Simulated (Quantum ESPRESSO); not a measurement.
# Effective band structure of In3GaP4 (In on 75 % of the Ga sites, one arrangement), part 3 of 5

Aim: the bands of In3GaP4 (In on 75 % of the Ga sites, one arrangement) unfolded onto the small cell's zone, to see what the second element does to them. Spin–orbit coupling is left out of the bands unless a step names it.

Quantum ESPRESSO 7.5; DFT, LDA, plane waves, ultrasoft GBRV pseudopotentials, scalar-relativistic.

So far, gap on the k-mesh (eV): step 2 (relaxing the atoms) 0.441.

The structure was built from a prototype and need not be the compound's stable phase.

## (4) Projected DOS and spectra

projwfc.x splits the states by atom and shell, which the spectra need, since each shell has its own cross section.

The input, projwfc.in:

```
&projwfc
  prefix = 'pes'
  outdir = './tmp'
  filpdos = 'pes'
  ngauss = 0
  degauss = 0.00735
  DeltaE = 0.05
  Emin = -22.84
  Emax = 19.16
/
```

Command:

```
OMP_NUM_THREADS=1 mpirun -n 8 projwfc.x -in projwfc.in > projwfc.out
```

The program printed:

```text
[banner, memory and clock lines left out]
Program PROJWFC v.7.5 starts

          URL

     ./tmp/pes.save/

     IMPORTANT: XC functional enforced from input :
     Exchange-correlation= PZ
                           (   1   1   0   0   0   0   0)
     Any further DFT definition will be discarded
     Please, verify this is what you really want

     Gaussian broadening (read from input): ngauss,degauss=   0    0.007350

     Calling projwave ....
     one sub-group per band group will be used

     linear algebra parallelized on   4 procs

  Problem Sizes
  natomwfc =          110
  nx       =           55
  nbnd     =           98
  nkstot   =           24
  npwx     =         1393
  nkb      =          288

     Atomic states used for projection
     (read from pseudopotential files):

     state #   1: atom   1 (In ), wfc  1 (l=2 m= 1)
     state #   2: atom   1 (In ), wfc  1 (l=2 m= 2)
     state #   3: atom   1 (In ), wfc  1 (l=2 m= 3)
     state #   4: atom   1 (In ), wfc  1 (l=2 m= 4)
     state #   5: atom   1 (In ), wfc  1 (l=2 m= 5)
     state #   6: atom   1 (In ), wfc  2 (l=0 m= 1)
     state #   7: atom   1 (In ), wfc  3 (l=1 m= 1)
     state #   8: atom   1 (In ), wfc  3 (l=1 m= 2)
     state #   9: atom   1 (In ), wfc  3 (l=1 m= 3)
     state #  10: atom   2 (In ), wfc  1 (l=2 m= 1)
     state #  11: atom   2 (In ), wfc  1 (l=2 m= 2)
     state #  12: atom   2 (In ), wfc  1 (l=2 m= 3)
     state #  13: atom   2 (In ), wfc  1 (l=2 m= 4)
     state #  14: atom   2 (In ), wfc  1 (l=2 m= 5)
     state #  15: atom   2 (In ), wfc  2 (l=0 m= 1)
     state #  16: atom   2 (In ), wfc  3 (l=1 m= 1)
[...]
state #  46: atom   6 (Ga ), wfc  1 (l=1 m= 1)
     state #  47: atom   6 (Ga ), wfc  1 (l=1 m= 2)
     state #  48: atom   6 (Ga ), wfc  1 (l=1 m= 3)
     state #  49: atom   6 (Ga ), wfc  2 (l=2 m= 1)
     state #  50: atom   6 (Ga ), wfc  2 (l=2 m= 2)
     state #  51: atom   6 (Ga ), wfc  2 (l=2 m= 3)
     state #  52: atom   6 (Ga ), wfc  2 (l=2 m= 4)
     state #  53: atom   6 (Ga ), wfc  2 (l=2 m= 5)
     state #  54: atom   6 (Ga ), wfc  3 (l=0 m= 1)
     state #  55: atom   6 (Ga ), wfc  4 (l=1 m= 1)
     state #  56: atom   6 (Ga ), wfc  4 (l=1 m= 2)
     state #  57: atom   6 (Ga ), wfc  4 (l=1 m= 3)
     state #  58: atom   7 (Ga ), wfc  1 (l=1 m= 1)
     state #  59: atom   7 (Ga ), wfc  1 (l=1 m= 2)
     state #  60: atom   7 (Ga ), wfc  1 (l=1 m= 3)
     state #  61: atom   7 (Ga ), wfc  2 (l=2 m= 1)
     state #  62: atom   7 (Ga ), wfc  2 (l=2 m= 2)
     state #  63: atom   7 (Ga ), wfc  2 (l=2 m= 3)
     state #  64: atom   7 (Ga ), wfc  2 (l=2 m= 4)
     state #  65: atom   7 (Ga ), wfc  2 (l=2 m= 5)
     state #  66: atom   7 (Ga ), wfc  3 (l=0 m= 1)
     state #  67: atom   7 (Ga ), wfc  4 (l=1 m= 1)
     state #  68: atom   7 (Ga ), wfc  4 (l=1 m= 2)
     state #  69: atom   7 (Ga ), wfc  4 (l=1 m= 3)
[...]
state #  71: atom   8 (In ), wfc  1 (l=2 m= 2)
     state #  72: atom   8 (In ), wfc  1 (l=2 m= 3)
     state #  73: atom   8 (In ), wfc  1 (l=2 m= 4)
     state #  74: atom   8 (In ), wfc  1 (l=2 m= 5)
     state #  75: atom   8 (In ), wfc  2 (l=0 m= 1)
     state #  76: atom   8 (In ), wfc  3 (l=1 m= 1)
     state #  77: atom   8 (In ), wfc  3 (l=1 m= 2)
     state #  78: atom   8 (In ), wfc  3 (l=1 m= 3)
     state #  79: atom   9 (P  ), wfc  1 (l=0 m= 1)
     state #  80: atom   9 (P  ), wfc  2 (l=1 m= 1)
     state #  81: atom   9 (P  ), wfc  2 (l=1 m= 2)
     state #  82: atom   9 (P  ), wfc  2 (l=1 m= 3)
     state #  83: atom  10 (P  ), wfc  1 (l=0 m= 1)
     state #  84: atom  10 (P  ), wfc  2 (l=1 m= 1)
     state #  85: atom  10 (P  ), wfc  2 (l=1 m= 2)
     state #  86: atom  10 (P  ), wfc  2 (l=1 m= 3)
     state #  87: atom  11 (P  ), wfc  1 (l=0 m= 1)
     state #  88: atom  11 (P  ), wfc  2 (l=1 m= 1)
     state #  89: atom  11 (P  ), wfc  2 (l=1 m= 2)
     state #  90: atom  11 (P  ), wfc  2 (l=1 m= 3)
     state #  91: atom  12 (P  ), wfc  1 (l=0 m= 1)
     state #  92: atom  12 (P  ), wfc  2 (l=1 m= 1)
     state #  93: atom  12 (P  ), wfc  2 (l=1 m= 2)
     state #  94: atom  12 (P  ), wfc  2 (l=1 m= 3)
[...]
state # 103: atom  15 (P  ), wfc  1 (l=0 m= 1)
     state # 104: atom  15 (P  ), wfc  2 (l=1 m= 1)
     state # 105: atom  15 (P  ), wfc  2 (l=1 m= 2)
     state # 106: atom  15 (P  ), wfc  2 (l=1 m= 3)
     state # 107: atom  16 (P  ), wfc  1 (l=0 m= 1)
     state # 108: atom  16 (P  ), wfc  2 (l=1 m= 1)
     state # 109: atom  16 (P  ), wfc  2 (l=1 m= 2)
     state # 110: atom  16 (P  ), wfc  2 (l=1 m= 3)

 k =   0.0000000000  0.0000000000  0.0000000000
==== e(   1) =   -86.92720 eV ====
     psi = 0.500*[#  47]+0.500*[#  59]
    |psi|^2 = 1.000
==== e(   2) =   -86.92704 eV ====
     psi = 0.500*[#  47]+0.500*[#  59]
    |psi|^2 = 1.000
==== e(   3) =   -86.91950 eV ====
     psi = 0.250*[#  46]+0.250*[#  48]+0.250*[#  58]+0.250*[#  60]
    |psi|^2 = 1.000
==== e(   4) =   -86.91938 eV ====
     psi = 0.250*[#  46]+0.250*[#  48]+0.250*[#  58]+0.250*[#  60]
    |psi|^2 = 1.000
==== e(   5) =   -86.91851 eV ====
     psi = 0.250*[#  46]+0.250*[#  48]+0.250*[#  58]+0.250*[#  60]
    |psi|^2 = 1.000
==== e(   6) =   -86.91841 eV ====
     psi = 0.250*[#  46]+0.250*[#  48]+0.250*[#  58]+0.250*[#  60]
    |psi|^2 = 1.000
==== e(   7) =    -7.83603 eV ====
     psi = 0.480*[#  51]+0.480*[#  63]+0.005*[#  95]+0.005*[# 107]+0.002*[#  52]
          +0.002*[#  64]+0.002*[#   3]+0.002*[#  30]+0.002*[#  39]+0.002*[#  72]
          +0.002*[#  12]+0.002*[#  21]+0.001*[#  83]+0.001*[#  87]+0.001*[#  99]
          +0.001*[# 103]
    |psi|^2 = 1.000
==== e(   8) =    -7.82713 eV ====
     psi = 0.239*[#  50]+0.239*[#  53]+0.239*[#  62]+0.239*[#  65]+0.003*[#  83]
          +0.003*[#  87]+0.003*[#  99]+0.003*[# 103]+0.003*[#   2]+0.003*[#   5]
          +0.003*[#  29]+0.003*[#  32]+0.003*[#  38]+0.003*[#  41]+0.003*[#  71]
          +0.003*[#  74]+0.001*[#  11]+0.001*[#  14]+0.001*[#  20]+0.001*[#  23]

    |psi|^2 = 1.000
==== e(   9) =    -7.82675 eV ====
     psi = 0.241*[#  50]+0.241*[#  53]+0.241*[#  62]+0.241*[#  65]+0.008*[#  95]
          +0.008*[# 107]+0.002*[#   2]+0.002*[#   5]+0.002*[#  29]+0.002*[#  32]
          +0.002*[#  38]+0.002*[#  41]+0.002*[#  71]+0.002*[#  74]
    |psi|^2 = 1.000
==== e(  10) =    -7.82471 eV ====
     psi = 0.243*[#  50]+0.243*[#  53]+0.243*[#  62]+0.243*[#  65]+0.003*[#  83]
          +0.003*[#  87]+0.003*[#  99]+0.003*[# 103]+0.001*[#   3]+0.001*[#  30]
          +0.001*[#  39]+0.001*[#  72]+0.001*[#  11]+0.001*[#  14]+0.001*[#  20]
          +0.001*[#  23]
    |psi|^2 = 1.000
==== e(  11) =    -7.79398 eV ====
[...]
+0.004*[#   3]+0.004*[#  30]+0.004*[#  39]+0.004*[#  72]
[...]
+0.001*[#  41]
[...]
+0.001*[#  38]+0.001*[#  41]+0.001*[#  71]+0.001*[#  74]
[...]
+0.003*[#  38]+0.003*[#  41]+0.003*[#  71]+0.003*[#  74]
[...]
+0.002*[#  71]+0.002*[#  74]
[...]
+0.042*[#  75]
[...]
+0.001*[#  80]+0.001*[#  82]+0.001*[#  92]+0.001*[#  94]
[...]
+0.001*[#  93]+0.001*[#  99]+0.001*[# 103]
[...]
+0.002*[#  62]+0.002*[#  65]+0.001*[#  80]+0.001*[#  82]
[...]
+0.002*[#  62]+0.002*[#  65]+0.001*[#  81]+0.001*[#  93]
[...]
+0.002*[#  65]
[...]
+0.007*[#  39]+0.007*[#  72]+0.003*[#  51]+0.003*[#  63]
[...]
+0.001*[#  75]
[...]
+0.007*[#  91]
[...]
+0.004*[#  99]+0.004*[# 103]
[...]
+0.002*[#  95]+0.002*[# 107]
[...]
+0.002*[# 109]+0.002*[#  95]+0.002*[# 107]
[...]
+0.001*[#  10]+0.001*[#  19]
[...]
+0.001*[#  85]+0.001*[#  89]+0.001*[# 101]+0.001*[# 105]
[...]
+0.016*[#  25]+0.016*[#  27]
[...]
+0.002*[# 102]+0.002*[# 104]+0.002*[# 106]
[...]
+0.018*[#  76]+0.018*[#  78]
[...]
+0.001*[#  23]
[...]
+0.001*[#  11]+0.001*[#  14]+0.001*[#  20]+0.001*[#  23]
[...]
+0.001*[#  85]+0.001*[#  89]+0.001*[# 101]+0.001*[# 105]
[...]
+0.002*[#  30]+0.002*[#  39]+0.002*[#  72]
[...]
+0.002*[#  30]+0.002*[#  39]+0.002*[#  72]
[...]
+0.002*[#  21]
[...]
+0.001*[#  38]+0.001*[#  41]+0.001*[#  71]+0.001*[#  74]
[...]
+0.002*[# 104]+0.002*[# 106]
[...]
+0.001*[#  99]+0.001*[# 103]
[...]
+0.003*[#  92]+0.003*[#  94]
[...]
+0.002*[#  77]
[...]
+0.002*[#  91]
[...]
+0.006*[# 108]+0.006*[# 110]
[...]
+0.001*[#  93]
[...]
+0.022*[#  66]+0.001*[#  95]+0.001*[# 107]
[...]
+0.004*[# 102]+0.004*[# 104]+0.004*[# 106]
[...]
+0.005*[#  35]+0.005*[#  44]+0.005*[#  77]
[...]
k =   0.1767766953  0.1767766953 -0.1767766953
[...]
psi = 0.500*[#  47]+0.500*[#  59]
[...]
psi = 0.500*[#  47]+0.500*[#  59]
[...]
psi = 0.250*[#  46]+0.250*[#  48]+0.250*[#  58]+0.250*[#  60]
[...]
psi = 0.250*[#  46]+0.250*[#  48]+0.250*[#  58]+0.250*[#  60]
[...]
psi = 0.250*[#  46]+0.250*[#  48]+0.250*[#  58]+0.250*[#  60]
[...]
psi = 0.250*[#  46]+0.250*[#  48]+0.250*[#  58]+0.250*[#  60]
[...]
psi = 0.373*[#  49]+0.373*[#  61]+0.124*[#  52]+0.124*[#  64]
[...]
psi = 0.374*[#  49]+0.374*[#  61]+0.125*[#  52]+0.125*[#  64]
[...]
+0.002*[#  28]+0.002*[#  37]+0.002*[#  70]
[...]
+0.001*[#  31]+0.001*[#  40]+0.001*[#  73]
[...]
+0.001*[# 102]+0.001*[# 104]+0.001*[# 106]
[...]
+0.001*[#  92]+0.001*[#  94]
[...]
+0.002*[#  74]
[...]
+0.001*[#  71]+0.001*[#  74]
[...]
+0.001*[#  98]+0.001*[# 108]+0.001*[# 110]
[...]
+0.001*[# 106]
[...]
+0.002*[#  87]+0.002*[#  99]+0.002*[# 103]
[...]
+0.003*[#  66]
[...]
+0.001*[#  67]+0.001*[#  69]
[...]
+0.002*[#  95]+0.002*[# 107]
[...]
+0.001*[# 105]
[...]
+0.004*[#  57]+0.004*[#  67]+0.004*[#  69]
[...]
+0.001*[#  89]+0.001*[# 101]+0.001*[# 105]
[...]
+0.002*[#  91]+0.001*[#  
[... cut ...]
06]+0.012*[#  76]+0.012*[#  78]
[...]
+0.001*[#  39]+0.001*[#  77]+0.001*[#  18]+0.001*[#  25]
[...]
+0.001*[#  72]+0.001*[#  16]+0.001*[#  27]+0.001*[#  30]
[...]
+0.001*[#  38]+0.001*[#  41]
[...]
+0.001*[#  71]+0.001*[#  74]
[...]
+0.001*[#  23]+0.001*[#  56]+0.001*[#  68]+0.001*[#  14]
[...]
+0.001*[#  20]+0.001*[#  56]+0.001*[#  68]+0.001*[#  11]
[...]
+0.002*[# 101]+0.002*[# 105]
[...]
+0.002*[# 101]+0.002*[# 105]
[...]
+0.002*[#  54]+0.002*[#  66]+0.001*[#  93]
[...]
+0.002*[#  54]+0.002*[#  66]+0.001*[#  81]
[...]
+0.002*[# 103]
[...]
+0.002*[# 103]
[...]
+0.002*[#  76]+0.002*[#  78]+0.002*[#   3]+0.002*[#  39]
[...]
+0.002*[#  43]+0.002*[#  45]+0.002*[#  30]+0.002*[#  72]
[...]
+0.001*[#  86]+0.001*[#  88]
[...]
+0.001*[#  84]+0.001*[#  90]
[...]
+0.001*[#  36]
    |psi|^2 = 0.996
==== e(  76) =     5.77425 eV ====
     psi = 0.184*[#  93]+0.054*[#  80]+0.054*[#  82]+0.048*[#  85]+0.048*[#  89]
[...]
+0.001*[#   9]
    |psi|^2 = 0.996
==== e(  77) =     5.92941 eV ====
     psi = 0.101*[#  93]+0.077*[#  80]+0.077*[#  82]+0.070*[#  97]+0.045*[#  85]
[...]
|psi|^2 = 0.996
==== e(  78) =     5.92942 eV ====
     psi = 0.101*[#  81]+0.077*[#  92]+0.077*[#  94]+0.070*[# 109]+0.045*[#  85]
[...]
|psi|^2 = 0.996
==== e(  79) =     9.05352 eV ====
     psi = 0.053*[#  96]+0.053*[#  98]+0.052*[#   7]+0.052*[#   9]+0.048*[#  43]
[...]
+0.004*[#  92]+0.004*[#  94]+0.003*[#  75]+0.002*[# 109]
    |psi|^2 = 0.921
==== e(  80) =     9.05353 eV ====
     psi = 0.053*[# 108]+0.053*[# 110]+0.052*[#  34]+0.052*[#  36]+0.048*[#  76]
[...]
+0.004*[#  80]+0.004*[#  82]+0.003*[#  42]+0.002*[#  97]
    |psi|^2 = 0.921
==== e(  81) =     9.62803 eV ====
     psi = 0.084*[# 107]+0.058*[#  54]+0.058*[#  66]+0.051*[#  33]+0.049*[#  76]
[...]
+0.005*[# 106]+0.005*[#  79]+0.002*[#  43]+0.002*[#  45]+0.002*[#  92]
          +0.002*[#  94]+0.002*[#  42]+0.001*[# 109]
    |psi|^2 = 0.898
==== e(  82) =     9.62803 eV ====
     psi = 0.084*[#  95]+0.058*[#  54]+0.058*[#  66]+0.051*[#   6]+0.049*[#  43]
          +0.049*[#  45]+0.049*[#  42]+0.043*[#   7]+0.043*[#   9]+0.037*[# 100]
          +0.037*[# 106]+0.034*[#  57]+0.034*[#  67]+0.030*[#  86]+0.030*[#  88]
          +0.023*[#  55]+0.023*[#  69]+0.021*[# 108]+0.021*[# 110]+0.012*[#  84]
          +0.012*[#  90]+0.008*[#  34]+0.008*[#  36]+0.008*[#  15]+0.008*[#  24]
          +0.006*[#  83]+0.006*[#  87]+0.006*[#  99]+0.006*[# 103]+0.005*[# 102]
          +0.005*[# 104]+0.005*[#  91]+0.002*[#  76]+0.002*[#  78]+0.002*[#  80]
          +0.002*[#  82]+0.002*[#  75]+0.001*[#  97]
    |psi|^2 = 0.898
==== e(  83) =     9.84397 eV ====
     psi = 0.063*[#  16]+0.063*[#  27]+0.056*[#  75]+0.052*[#  18]+0.052*[#  25]
          +0.049*[#  92]+0.049*[#  94]+0.048*[#  33]+0.043*[#   6]+0.038*[#  96]
          +0.038*[#  9
```

It took 3.2 s on 8 MPI ranks of Arm Neoverse V2, shared host.

This step gave:

| Item | Value |
| --- | --- |
| zero of energy | valence-band maximum |
| gap from the DOS mesh | 0.441 eV |
| share of occupied states in no projected shell | 0.0016 of the occupied states in the window |

The DOS has structure finer than the step of the table below, so its rows give means over 1 eV, whole bins alone (the curve runs from -16.5 to 4.25 eV). Peaks (eV: height): total -14.7: 83.7, -14.0: 186; P 3p -2.8: 10.4, -1.8: 9.44, -1.5: 10.0, -1.0: 10.2; P 3s -14.3: 2.16, -11.1: 2.56, -9.9: 7.56, -9.3: 8.93; In 5p -2.8: 4.23, -1.8: 3.41, -1.5: 3.25, 2.7: 3.42; In 5s -5.7: 4.52, -5.2: 2.97, 2.4: 2.48, 3.2: 3.37.

DOS against E, zero at the valence-band maximum; means over each step; 7 of 9 lines; values in states/eV/cell:

| E (eV) | total | P 3p | P 3s | In 5p | In 5s | Ga 4p | Ga 4s |
| --- | --- | --- | --- | --- | --- | --- | --- |
| -16 | 0 | 0 | 0 | 0 | 0 | 0 | 0 |
| -15 | 20.0 | 0.0418 | 0.143 | 0.0116 | 0.00339 | 0.00873 | 9.6e-4 |
| -14 | 60.1 | 0.374 | 0.571 | 0.0693 | 0.0173 | 0.0177 | 0.00796 |
| -13 | 0 | 0 | 0 | 0 | 0 | 0 | 0 |
| -12 | 0.446 | 0.00984 | 0.268 | 0.0127 | 0.0982 | 0.00423 | 0.0479 |
| -11 | 3.52 | 0.183 | 1.99 | 0.291 | 0.527 | 0.112 | 0.303 |
| -10 | 8.36 | 0.308 | 5.07 | 1.03 | 0.765 | 0.476 | 0.281 |
| -9 | 3.68 | 0.0479 | 2.43 | 0.632 | 0.107 | 0.213 | 0.0301 |
| -8 | 0 | 0 | 0 | 0 | 0 | 0 | 0 |
| -7 | 0.0502 | 0.0234 | 0.00146 | 0.00223 | 0.00425 | 5.7e-4 | 0.0178 |
| -6 | 7.61 | 3.56 | 0.310 | 0.441 | 2.04 | 0.175 | 1.01 |
| -5 | 4.76 | 2.21 | 0.441 | 0.356 | 1.39 | 0.142 | 0.155 |
| -4 | 2.84 | 1.44 | 0.276 | 0.356 | 0.414 | 0.223 | 0.0897 |
| -3 | 10.4 | 6.14 | 0.285 | 2.40 | 0.404 | 0.966 | 0.0950 |
| -2 | 12.7 | 8.21 | 0.168 | 2.81 | 0.247 | 1.03 | 0.0596 |
| -1 | 8.43 | 6.15 | 0.0453 | 1.72 | 0.0632 | 0.301 | 0.0144 |
| 0 | 1.26 | 1.04 | 0.00850 | 0.157 | 0.00594 | 0.0177 | 0.00684 |
| 1 | 0.672 | 0.0913 | 0.129 | 0.0920 | 0.116 | 0.0824 | 0.114 |
| 2 | 7.25 | 1.57 | 0.914 | 1.51 | 1.25 | 0.687 | 0.552 |
| 3 | 11.9 | 3.14 | 0.995 | 2.60 | 2.25 | 0.835 | 0.429 |

Sums over each group's atoms; a table of it gives point samples, which can step over narrow peaks. Table of DOS of the group by E, zero at the valence-band maximum; 7 of 15 lines; values in states/eV:

| E (eV) | P10: P 3p | P9: P 3p | P13: P 3p | In1: In 5p | P10: P 3s | In1: In 5s | Ga6: Ga 4p |
| --- | --- | --- | --- | --- | --- | --- | --- |
| -16 | 0 | 0 | 0 | 0 | 0 | 0 | 0 |
| -15 | 0.00959 | 1.3e-5 | 0.00671 | 0.00421 | 0.0455 | 0.00148 | 0.00587 |
| -14 | 0.333 | 0.246 | 0.102 | 0.0249 | 0.118 | 0.00749 | 0.0177 |
| -13 | 0 | 0 | 0 | 0 | 0 | 0 | 0 |
| -12 | 1.4e-4 | 5.1e-5 | 7.0e-5 | 1.8e-4 | 0.0203 | 0.0107 | 9.3e-5 |
| -11 | 0.0751 | 0.0329 | 0.0419 | 0.165 | 0.816 | 0.266 | 0.0767 |
| -10 | 0.192 | 0.0916 | 0.0971 | 0.782 | 2.99 | 0.661 | 0.557 |
| -9 | 0.00154 | 4.6e-4 | 7.7e-4 | 0.111 | 0.302 | 0.00496 | 0.0608 |
| -8 | 0 | 0 | 0 | 0 | 0 | 0 | 0 |
| -7 | 0 | 0 | 3.0e-6 | 0 | 0 | 0 | 0 |
| -6 | 2.07 | 0.660 | 1.24 | 0.350 | 0.170 | 1.38 | 0.192 |
| -5 | 0.706 | 0.427 | 0.290 | 0.164 | 0.153 | 0.602 | 0.101 |
| -4 | 0.345 | 0.140 | 0.208 | 0.0661 | 0.109 | 0.198 | 0.0541 |
| -3 | 3.42 | 1.59 | 1.81 | 1.75 | 0.177 | 0.331 | 1.08 |
| -2 | 4.28 | 2.01 | 2.32 | 2.05 | 0.0907 | 0.215 | 0.919 |
| -1 | 3.67 | 2.15 | 1.62 | 1.47 | 0.0259 | 0.0484 | 0.321 |
| 0 | 0.377 | 0.238 | 0.143 | 0.0611 | 5.9e-4 | 4.0e-4 | 0.00983 |
| 1 | 0.0260 | 0.00381 | 0.0351 | 0.0433 | 0.0381 | 0.0480 | 0.0635 |
| 2 | 0.846 | 0.183 | 0.759 | 1.18 | 0.549 | 0.772 | 0.947 |
| 3 | 2.13 | 0.862 | 1.15 | 1.78 | 0.603 | 2.00 | 1.17 |
| 4 | 1.19 | 0.474 | 0.801 | 2.59 | 0.143 | 0.308 | 1.28 |

Simulated valence spectra by photon energy, shown to 13 eV, since a deeper line would dwarf them at some energies; the 100 % can be that line's tail at the edge; this run's widths, added to any smearing of the DOS itself: Gaussian 0.3 eV, Lorentzian 0.05 eV plus 0.03 an eV of depth. Intensity against binding energy, zero at the valence-band maximum; values in % of the maximum within 13 eV:

| binding energy (eV) | 21.2 eV | 40.8 eV | 100 eV | 1486.7 eV | 5414.7 eV |
| --- | --- | --- | --- | --- | --- |
| -1 | 0.677 | 0.716 | 1.61 | 0.827 | 0.839 |
| 0 | 9.80 | 2.70 | 12.5 | 3.00 | 2.96 |
| 1 | 78.8 | 15.3 | 84.2 | 19.0 | 23.1 |
| 2 | 99.8 | 17.6 | 99.5 | 25.0 | 35.9 |
| 3 | 80.5 | 14.7 | 80.3 | 23.0 | 37.0 |
| 4 | 14.3 | 4.75 | 20.7 | 8.53 | 16.5 |
| 5 | 21.2 | 6.98 | 33.0 | 14.5 | 33.1 |
| 6 | 35.5 | 10.5 | 55.8 | 24.8 | 62.3 |
| 7 | 2.19 | 3.32 | 7.24 | 4.48 | 6.27 |
| 8 | 1.33 | 4.39 | 7.90 | 5.62 | 6.71 |
| 9 | 8.55 | 13.4 | 31.6 | 23.2 | 36.1 |
| 10 | 21.1 | 28.5 | 76.3 | 55.2 | 95.7 |
| 11 | 6.57 | 20.7 | 42.9 | 32.5 | 49.7 |
| 12 | - | 30.3 | 38.3 | 33.0 | 31.2 |

Maxima picked by a test of local sharpness, so broad peaks and shoulders can be missing; peaks within 0.45 eV of a curve's cut are left out. Valence peaks, by row:

| photon energy (eV) | binding energy (eV) | height (% of the maximum within 13 eV) | main shell | its share (%) |
| --- | --- | --- | --- | --- |
| 21.2 | 9.574 | 23.8 | In 5p | 40.18 |
| 21.2 | 5.724 | 42.62 | P 3p | 82.86 |
| 21.2 | 4.324 | 17.27 | P 3p | 75.4 |
| 21.2 | 2.824 | 91.48 | P 3p | 66.55 |
| 21.2 | 1.974 | 100 | P 3p | 69.77 |
| 21.2 | 1.124 | 87.5 | P 3p | 75.9 |
| 40.8 | 14.12 | 1670 | In 4d | 98.82 |
| 40.8 | 9.574 | 30.14 | In 4d | 57.17 |
| 40.8 | 5.724 | 11.62 | P 3p | 51.93 |
| 40.8 | 2.824 | 16.22 | P 3p | 64.12 |
| 40.8 | 1.924 | 17.79 | P 3p | 67.13 |
| 40.8 | 1.124 | 16.75 | P 3p | 67.74 |
| 100 | 14.67 | 1998 | Ga 3d | 88.29 |
| 100 | 9.624 | 80.53 | P 3s | 69.01 |
| 100 | 5.724 | 64.23 | P 3p | 70.77 |
| 100 | 2.824 | 89.85 | P 3p | 87.2 |
| 100 | 1.924 | 100 | P 3p | 89.97 |
| 100 | 1.124 | 92.54 | P 3p | 92.35 |
| 1487 | 14.12 | 1624 | In 4d | 96.13 |
| 1487 | 9.624 | 58.48 | P 3s | 57.82 |
| 1487 | 5.724 | 27.55 | In 5s | 44.05 |
| 1487 | 2.824 | 24.93 | P 3p | 39.12 |
| 1487 | 1.974 | 25.12 | P 3p | 44.49 |
| 1487 | 1.124 | 20.93 | P 3p | 50.82 |
| 5415 | 14.12 | 1338 | In 4d | 97.85 |
| 5415 | 9.774 | 100 | P 3s | 63.52 |
| 5415 | 5.724 | 71.37 | In 5s | 67.95 |
| 5415 | 2.874 | 39.24 | In 5p | 38.33 |
| 5415 | 1.974 | 36.1 | In 5p | 44.58 |

(Part 3 of 5 ends here.)

[Logs are printed without paths, hosts, clocks, repeated set-up lines and the standing remarks that a program may print on its own settings, such as how far it seeks lower states.]

[Hosts, paths, dates, database ids (printed as entryN), source tags and the programs' standing remarks are cut or masked in the printed files.]

[Maps of the electrostatic potential energy from the unnamed code leave out the sawtooth potential of an applied field or a dipole correction, so their vacuum need not be flat; work functions include it.]
